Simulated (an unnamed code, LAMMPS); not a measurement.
# How settings change the result for liquid 1,3,5-triphenylbenzene at 473 K (84 atoms), part 2 of 3

Aim: see how far forces, energy, pressure and gap of liquid 1,3,5-triphenylbenzene at 473 K (84 atoms) move when the settings change, and what each change costs. A setting counts as converged where the r.m.s. difference of forces stays under 1 % of the r.m.s. force.

unnamed code; Kohn-Sham DFT, PBE+D4, PAW (set soft_2), plane waves.

The cell: 48 C and 36 H. The network of contacts between molecules at the start is that of the classical potential that made the cell. The density was typed from a rule of thumb and may lie off the real one at this temperature. Only the Γ point is sampled in the main run, in a cell whose shortest periodic width is 10 Å.

So far. Step 4 (Dispersion D3(BJ)): Forces differ from the reference by 13 meV/Å r.m.s., 0.97 % of their size; the pressure by +0.12 GPa.

## Step 5: Support functions medium

The cell is solved in localised support functions.

This step: Kohn-Sham DFT, PBE+D4, PAW (set soft_2), localised support functions (medium) (unnamed code).

Input file input.yaml:

```yaml
crystal:
  lattice:
    - [9.95972, 0.0, 0.0]
    - [0.0, 9.95972, 0.0]
    - [0.0, 0.0, 9.95972]
  atoms:
    [... the 84 atom lines of step 3 ...]
kpoints:
  mp_grid: { grid: [1, 1, 1] }
hamiltonian:
  xc: pbe
  dispersion: d4
scf:
  occupations: { method: gaussian, width: 0.025 }
  eigensolver: { kind: { support_functions: { accuracy: medium } } }
  max_iter: 150
output:
  forces: true
  stress: true
  populations: true
  dos:
    method: { smearing: { sigma: 0.1 } }
    de: 0.1
    projected: { site_lists: { C: [C], H: [H] } }
  eigenvalues: true
```

Launch:

```console
> dft run input.yaml --threads 4 --pin off --max-ram 8192MiB --backend cpu --events-out ev --progress --plain --runs-dir out
```

Numbers of over 12 decimals in the logs are rounded to 6 here.

What it wrote:

```text
Warning: scf.eigensolver.kind.support_functions: disabling space-group detection — the functions' gradient is summed over unrotated k-points, so no spatial operation reduces the k-mesh or symmetrises the density; time reversal is kept, so that k and −k are solved as one point where they differ and the mesh holds both, and exact exchange and, on two spinor components, a DFT+U term hold to it where the run has them: [...]
settings of this run that can trade accuracy for cost: scf.eigensolver.kind.support_functions [...]
[...]
Crystal: 84 atoms, lattice volume = 987.965 Å³
Basis set: ecut = 420 eV, 19309 PW (Γ), exchange–correlation on 144×144×144 points (8 copies of the dense FFT grid, shifted against one another)
Bands: 137, of which v1, the nominal top of the filled ones, is band 114 counted from 1 (113 counted from 0)
Symmetry: 1 space group operations
k-points: 1
[...]
SCF iter   1: F=—  HF=-12639.752076 eV  |F-HF|=—  |Δ(HF+E_count)|=         —  Δρ=1.12e-1  dr2=1.46e2  ethr=1.00e-1
[...]
SCF iter  11: F=—  HF=-12616.918288 eV  |F-HF|=—  |Δ(HF+E_count)|=   5.51e-4  Δρ=2.06e-5  dr2=8.67e-6  ethr=2.34e-8  κ⁻¹=8.8e-6(r=7)
SCF iter  12: F=-12616.919059 eV  HF=-12616.919060 eV  |F-HF|=3.93e-7  |Δ(HF+E_count)|=   7.72e-4  Δρ=7.66e-6  dr2=1.25e-6  ethr=3.80e-9
SCF 1 converged in 12 iterations: F = -12616.922487 eV  dr2 = 1.25e-6
[...]
output.dos: on the support functions the solved levels are converged up to 3.092 eV from the Fermi level, so that the curves end at 2.533 eV, below the run's highest bands: a larger scf.n_extra_bands or scf.max_iter (beside forces or a stress its default or more) can extend them
SCF converged after 12 iterations
Stability not checked: this state was not tested for a lower state beside it, because the mixer in use, unlike msr1, does not test its closes by its own steps (another_mixer; see scf.mixing.algorithm and scf.lower_state_search)
Free energy (F): -12616.922487 eV
[...]
Internal energy: -12616.922487 eV  (E = F + TS)
E sigma→0 (E₀):  -12616.922487 eV
Fermi energy:    1.350216 eV
[...]
Σ components = -12616.922487   (vs F -12616.922487, Δ=0.00e0)
--- Forces (eV/Å), atoms counted from 1 ---
  atom   1  C      0.18013990    -0.01501759    -0.99618249
  atom   2  C     -0.60472466    -2.75671756     0.06331000
  atom   3  C      1.91790012     2.81832698     0.30993152
  atom   4  C      0.59813707     0.27457232    -0.73857827
[...]
atom  84  H     -0.83764020    -0.30390880    -1.07613332
  max |Σ_I F_I| component: 4.89e-3 eV/Å
--- Stress (GPa, compression-positive) ---
        4.063754      -0.751677       0.946135
       -0.751675       3.050909       1.301989
        0.946131       1.301996       3.575301
  P = ⅓ Tr σ = 3.5633 GPa (35.633 kbar)
--- Band table (eV) ---
[...]
--- Löwdin populations: 84 sites ---
  site symbol       q [e]
     0      C      4.1160
     1      C      4.1193
     2      C      4.1107
[...]
83      H      0.8035
  spilling = 0.012469 (of n_electrons = 228.000000)
[...]
```

Elapsed: 57 s, on 4 threads of Arm Neoverse V2, shared host; peak memory 1.5 GiB.

The program notes that the band table was not solved further than the SCF left it and it switched symmetry off.

Keys that differ from the reference: support_functions.accuracy = "medium" and scf.max_iter = 150.

Forces differ from the reference by 4.4 meV/Å r.m.s., 0.33 % of their size, within a tolerance of 1 %; the energy by -3.5 meV/atom and the pressure by -0.023 GPa. It took 57 s and 12 cycles; the reference's time can't be set against it, since the two runs asked for unlike analyses.

## Step 6: Functional RPBE+D4

This functional strengthens the gradient correction of exchange, which tends to weaken binding against PBE. Besides, the parameters of the dispersion term change with the functional.

This step: Kohn-Sham DFT, RPBE+D4, PAW (set soft_2), plane waves (unnamed code).

input.yaml, the sections that differ from step 5:

```yaml
hamiltonian:
  xc: rpbe
  dispersion: d4
scf:
  occupations: { method: gaussian, width: 0.025 }
output:
  forces: true
  stress: true
  populations: true
  dos:
    method: { smearing: { sigma: 0.08 } }
    de: 0.1
    projected: { site_lists: { C: [C], H: [H] } }
  eigenvalues: true
# crystal, kpoints: as in step 5
```

What it wrote:

```text
[...]
Crystal: 84 atoms, lattice volume = 987.965 Å³
Basis set: ecut = 420 eV, 19309 PW (Γ), exchange–correlation on 144×144×144 points (8 copies of the dense FFT grid, shifted against one another)
Bands: 198, of which v1, the nominal top of the filled ones, is band 114 counted from 1 (113 counted from 0)
Symmetry: 1 space group operations
[...]
k-points: 1
[...]
SCF iter   1: F=—  HF=-12693.800395 eV  |F-HF|=—  |Δ(HF+E_count)|=         —  Δρ=4.77e-3  dr2=1.85e-1  ethr=1.77e-3  ⟨swp⟩=6.0  Hψ=908  notcnv=0  defer=41
[...]
SCF iter   8: F=—  HF=-12693.801587 eV  |F-HF|=—  |Δ(HF+E_count)|=   3.34e-6  Δρ=3.81e-6  dr2=2.62e-7  ethr=1.22e-9  ⟨swp⟩=2.0  Hψ=222  notcnv=0  defer=80
SCF iter   9: F=-12693.801587 eV  HF=-12693.801587 eV  |F-HF|=7.95e-8  |Δ(HF+E_count)|=   3.34e-7  Δρ=1.82e-6  dr2=5.09e-8  ethr=4.39e-11  ⟨swp⟩=16.0  Hψ=1343  notcnv=0
SCF 1 converged in 9 iterations: F = -12693.801587 eV  dr2 = 5.09e-8
[...]
SCF converged after 9 iterations
Free energy (F): -12693.801587 eV
[...]
Internal energy: -12693.801587 eV  (E = F + TS)
E sigma→0 (E₀):  -12693.801587 eV
Fermi energy:    1.485483 eV
[...]
Σ components = -12693.801587   (vs F -12693.801587, Δ=0.00e0)
--- Forces (eV/Å), atoms counted from 1 ---
  atom   1  C      0.18932291    -0.15495702    -1.04901949
  atom   2  C     -0.52437416    -2.81414263    -0.07667746
  atom   3  C      1.96386284     2.95188430     0.25823086
  atom   4  C      0.61028419     0.39832494    -0.67845396
[...]
atom  84  H     -0.81112804    -0.31331196    -1.07694365
  max |Σ_I F_I| component: 8.99e-5 eV/Å
--- Stress (GPa, compression-positive) ---
        4.539412      -0.719938       0.883070
       -0.719940       3.498825       1.404850
        0.883069       1.404850       4.063375
  P = ⅓ Tr σ = 4.0339 GPa (40.339 kbar)
--- Band table (eV) ---
[...]
--- Löwdin populations: 84 sites ---
  site symbol       q [e]
     0      C      4.1110
     1      C      4.1144
     2      C      4.1057
[...]
83      H      0.8049
  spilling = 0.012946 (of n_electrons = 228.000000)
```

The job ended after 7.9 s (4 threads; peak memory 0.93 GiB).

Forces differ from the reference by 68 meV/Å r.m.s., 5.1 % of their size; the pressure by +0.45 GPa and the gap by +0.023 eV.

## Step 7: K-mesh 2×2×2

Large cells are often run on few k-points; this run checks whether the reference had enough.

This step: Kohn-Sham DFT, PBE+D4, PAW (set soft_2), plane waves (unnamed code).

input.yaml, the sections that differ from step 6:

```yaml
kpoints:
  mp_grid: { grid: [2, 2, 2] }
hamiltonian:
  xc: pbe
  dispersion: d4
output:
  forces: true
  stress: true
  populations: true
  dos:
    method: { smearing: { sigma: 0.15 } }
    de: 0.1
    projected: { site_lists: { C: [C], H: [H] } }
  eigenvalues: true
# crystal, scf: as in step 6
```

What it wrote:

```text
[...]
Crystal: 84 atoms, lattice volume = 987.965 Å³
Basis set: ecut = 420 eV, 19309 PW (Γ), exchange–correlation on 144×144×144 points (8 copies of the dense FFT grid, shifted against one another)
Bands: 198, of which v1, the nominal top of the filled ones, is band 114 counted from 1 (113 counted from 0)
Symmetry: 1 space group operations
[...]
k-points: 8
[...]
SCF iter   1: F=—  HF=-12616.644595 eV  |F-HF|=—  |Δ(HF+E_count)|=         —  Δρ=3.48e-3  dr2=1.44e-1  ethr=1.77e-3  ⟨swp⟩=6.0  Hψ=7253  notcnv=0  defer=345
[...]
SCF iter   8: F=—  HF=-12616.645527 eV  |F-HF|=—  |Δ(HF+E_count)|=   1.57e-6  Δρ=4.02e-6  dr2=2.74e-7  ethr=1.22e-9  ⟨swp⟩=2.0  Hψ=1754  notcnv=0  defer=637
SCF iter   9: F=-12616.645527 eV  HF=-12616.645527 eV  |F-HF|=6.25e-8  |Δ(HF+E_count)|=   1.31e-7  Δρ=2.04e-6  dr2=6.72e-8  ethr=4.39e-11  ⟨swp⟩=16.8  Hψ=10735  notcnv=0
SCF 1 converged in 9 iterations: F = -12616.645527 eV  dr2 = 6.72e-8
[...]
SCF converged after 9 iterations
Free energy (F): -12616.645527 eV
[...]
Internal energy: -12616.645527 eV  (E = F + TS)
E sigma→0 (E₀):  -12616.645527 eV
Fermi energy:    1.380510 eV
[...]
Σ components = -12616.645527   (vs F -12616.645527, Δ=0.00e0)
--- Forces (eV/Å), atoms counted from 1 ---
  atom   1  C      0.18650995    -0.00326334    -0.99340731
  atom   2  C     -0.61219389    -2.77083539     0.08112719
  atom   3  C      1.90759125     2.81454288     0.31041832
  atom   4  C      0.58826570     0.26249624    -0.74486257
[...]
atom  84  H     -0.85178853    -0.30717801    -1.07157791
  max |Σ_I F_I| component: 1.23e-4 eV/Å
--- Stress (GPa, compression-positive) ---
        4.102503      -0.745707       0.934985
       -0.745709       3.032334       1.315251
        0.934984       1.315252       3.627811
  P = ⅓ Tr σ = 3.5875 GPa (35.875 kbar)
--- Band table (eV; the first three rows and the last of 8) ---
[...]
--- Löwdin populations: 84 sites ---
  site symbol       q [e]
     0      C      4.1166
     1      C      4.1188
     2      C      4.1108
[...]
83      H      0.8040
  spilling = 0.012475 (of n_electrons = 228.000000)
```

Elapsed: 54 s, on 4 threads; peak memory 4.1 GiB; 3.5 min of CPU time.

Forces differ from the reference by 11 meV/Å r.m.s., 0.81 % of their size, within a tolerance of 1 %; the energy by -0.16 meV/atom and the gap by -0.062 eV. It took 54 s and 9 cycles; the reference's time can't be set against it, since the two runs asked for unlike analyses.

## Step 8: A run with a doubtful setting

A doubtful change is made on purpose, to see how the program answers.

input.yaml, the sections that differ from step 7:

```yaml
kpoints:
  mp_grid: { grid: [1, 1, 1] }
scf:
  occupations: { method: fermi_dirac, width: 0.3 }
  n_extra_bands: 0
  max_iter: 100
output:
  forces: true
# crystal, hamiltonian: as in step 7
```

What it wrote:

```text
Error: inconsistent input (scf.n_extra_bands, scf.occupations.method): n_bands = 114 leaves no empty band above the 114 bands per channel that the deck's 228 electrons occupy, and the occupations search for the Fermi level (a smearing at a finite width, or tetrahedra): [...]
```

The job ended after 0.04 s (4 threads; peak memory 0.064 GiB).

The run ended with an error.

The program's message: “Error: inconsistent input (scf.n_extra_bands, scf.occupations.method): n_bands = 114 leaves no empty band above the 114 bands per channel that the deck's 228 electrons occupy, and the occupations sear …”

The fault in the input: too few bands (scf.n_extra_bands = 0, scf.occupations.method = "fermi_dirac" and scf.occupations.width = 0.3). The fix is to take out scf.n_extra_bands.

## Step 9: Another setting: hamiltonian.xc = "r2scan"

The meta-GGA r2SCAN uses the kinetic energy density as well as the density and its gradient. Changed here: hamiltonian.xc = "r2scan".

This step: Kohn-Sham DFT, r2SCAN+D4, PAW (set soft_2), plane waves (unnamed code).

input.yaml, the sections that differ from step 8:

```yaml
hamiltonian:
  xc: r2scan
  dispersion: d4
scf:
  occupations: { method: gaussian, width: 0.025 }
output:
  forces: true
  stress: true
  populations: true
  dos:
    method: { smearing: { sigma: 0.1 } }
    de: 0.1
    projected: { site_lists: { C: [C], H: [H] } }
  eigenvalues: true
# crystal, kpoints: as in step 8
```

What it wrote:

```text
[...]
Crystal: 84 atoms, lattice volume = 987.965 Å³
Basis set: ecut = 500 eV, 25173 PW (Γ), exchange–correlation on 300×300×300 points (64 copies of the dense FFT grid, shifted against one another)
Bands: 198, of which v1, the nominal top of the filled ones, is band 114 counted from 1 (113 counted from 0)
Symmetry: 1 space group operations
[...]
k-points: 1
[...]
SCF iter   1: F=—  HF=-12650.408839 eV  |F-HF|=—  |Δ(HF+E_count)|=         —  Δρ=6.00e-3  dr2=2.09e-1  dr2_τ=1.04e1  ethr=1.77e-3  ⟨swp⟩=6.0  Hψ=910  notcnv=0  defer=46
[...]
SCF iter   9: F=—  HF=-12650.082030 eV  |F-HF|=—  |Δ(HF+E_count)|=   2.02e-6  Δρ=2.57e-6  dr2=1.26e-7  dr2_τ=1.13e-8  ethr=3.47e-10  ⟨swp⟩=2.0  Hψ=222  notcnv=0  defer=80
SCF iter  10: F=-12650.082030 eV  HF=-12650.082030 eV  |F-HF|=6.22e-8  |Δ(HF+E_count)|=   3.51e-7  Δρ=8.27e-7  dr2=1.56e-8  dr2_τ=1.01e-9  ethr=4.39e-11  ⟨swp⟩=17.0  Hψ=1388  notcnv=0
SCF 1 converged in 10 iterations: F = -12650.082030 eV  dr2 = 1.56e-8
[...]
SCF converged after 10 iterations
Free energy (F): -12650.082030 eV
[...]
Internal energy: -12650.082030 eV  (E = F + TS)
E sigma→0 (E₀):  -12650.082030 eV
Fermi energy:    1.294059 eV
[...]
Σ components = -12650.082030   (vs F -12650.082030, Δ=0.00e0)
--- Forces (eV/Å), atoms counted from 1 ---
  atom   1  C      0.13589431    -0.02805378    -0.97389387
  atom   2  C     -0.60798210    -2.75935778     0.14121136
  atom   3  C      2.02921743     2.81678680     0.34656963
  atom   4  C      0.60334079     0.14242253    -0.81613824
[...]
atom  84  H     -0.63304448    -0.33664458    -1.06999939
  max |Σ_I F_I| component: 5.39e-5 eV/Å
--- Stress (GPa, compression-positive) ---
        2.563256      -0.883978       1.205820
       -0.883979       1.526991       1.067429
        1.205820       1.067429       2.035148
  P = ⅓ Tr σ = 2.0418 GPa (20.418 kbar)
--- Band table (eV) ---
[...]
--- Löwdin populations: 84 sites ---
  site symbol       q [e]
     0      C      4.1154
     1      C      4.1176
     2      C      4.1091
[...]
83      H      0.8050
  spilling = 0.012648 (of n_electrons = 228.000000)
```

Run time: 26 s. Hardware: 4 threads; peak memory 2.3 GiB; 1.7 min of CPU time.

Forces differ from the reference by 106 meV/Å r.m.s., 8.0 % of their size; the pressure by -1.5 GPa and the gap by +0.23 eV. It took 26 s and 10 cycles; the reference's time can't be set against it, since the two runs asked for unlike analyses.

## Step 10: Cost against change

Differences are against the plane-wave reference (Kohn-Sham DFT, PBE+D4, PAW (set soft_2), plane waves), whose r.m.s. force component is 1.32 eV/Å. Energies are set beside the reference only for runs with its functional, potentials and electron count. Times are for 4 threads of Arm Neoverse V2, shared host. The reference's time includes ELF and grids, which some other runs skip.

```
                      run  Δ force, r.m.s. (meV/Å)  share of r.m.s. force (%)  Δ energy (meV/atom)  Δ pressure (GPa)  Δ gap (eV)  cycles   time  host memory (GiB)
                reference                        -                          -                    -                 -           -       9  8.1 s               0.93
        dispersion D3(BJ)                     12.9                      0.973                    -             0.116           0       9  6.5 s               0.93
 support functions medium                     4.42                      0.334                -3.46           -0.0234     -2.0e-4      12   57 s                1.5
       functional RPBE+D4                     67.9                       5.13                    -             0.447      0.0233       9  7.9 s               0.93
             k-mesh 2×2×2                     10.8                      0.812               -0.159            8.0e-4     -0.0617       9   54 s                4.1
hamiltonian.xc = "r2scan"                      106                       7.99                    -             -1.54       0.231      10   26 s                2.3
```

(Continued in part 3 of 3.)

[Logs are printed without paths, hosts, clocks, repeated set-up lines and the standing remarks that a program may print on its own settings, such as how far it seeks lower states.]

[Hosts, paths, dates, database ids (printed as entryN), source tags and the programs' standing remarks are cut or masked in the printed files.]
